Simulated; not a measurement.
## 1T-HgI2 monolayer: gap against applied field, fitted and tested on a withheld row

System: 1T-HgI2 monolayer, 2 I and 1 Hg in the cell. Cell as run: a = 4.188, b = 4.188, c = 21.487 Å, angles 90.0, 90.0, 120.0°, 3 atoms. From the study “1T-HgI2 monolayer in a perpendicular field”.

Method: plane-wave DFT, PBEsol-D3(BJ), built-in PAW; response to a field along the normal, atoms held. The program's warnings: xc potential rough in thin density. Semilocal functionals give gaps that are too small, and excitons are not included.

The smaller of the gaps on the path and on the k-mesh, counted as 0 under 0.03 eV.

The table, with one value held back:

| applied field (V/Å) | gap (eV) |
| --- | --- |
| -0.2 | 1.2898 |
| -0.1 | ? |
| 0 | 1.2910 |
| 0.1 | 1.2907 |
| 0.2 | 1.2898 |
| 0.35 | 1.2871 |

Choose a law, fit it, and give the withheld gap (applied field = -0.1 V/Å).

**Law.** A field shifts band edges to first order where they sit on different layers and to second order through mixing, so the gap is fitted as a parabola in the field. In symbols, E_g = c0 + c1 F + c2 F², with gap in eV.

**Fit.** Least squares on 5 rows gives c0 = 1.29104, c1 = -9.8793e-5 and c2 = -0.031677.

| applied field (V/Å) | computed | fit | computed − fit |
| --- | --- | --- | --- |
| -0.2 | 1.2898 | 1.28979 | 0.00001 |
| 0 | 1.2910 | 1.29104 | -0.00004 |
| 0.1 | 1.2907 | 1.29071 | -0.00001 |
| 0.2 | 1.2898 | 1.28975 | 0.00005 |
| 0.35 | 1.2871 | 1.28712 | -0.00002 |

The linear term is -9.9e-5 eV per V/Å and the quadratic one -0.0317 eV per (V/Å)².

**Prediction.** At applied field = -0.1 V/Å the law predicts 1.29073 eV. The computed value is 1.2907 eV, within one unit of its last digit of the prediction. The row lies between fitted rows, so this is an interpolation. The miss is of the size of the rounding of the printed values.

Wall times in the study that this comes from, which may hold more runs than are used here (PBEsol-D3(BJ), HgI2, 3 atoms, k-mesh 18×18×1, cutoff 420 eV), all on 4 threads of Arm Neoverse V2, shared host:

| run | runs | wall time |
| --- | --- | --- |
| SCF, bands and DOS | 2 | 21 to 23 s each |
| SCF and bands | 4 | 19 to 21 s each |

[Hosts, paths, dates, database ids (printed as entryN), source tags and the programs' standing remarks are cut or masked in the printed files.]

[Maps of the electrostatic potential energy from the program leave out the sawtooth potential of an applied field or a dipole correction, so their vacuum need not be flat; planar profiles and work functions include it.]
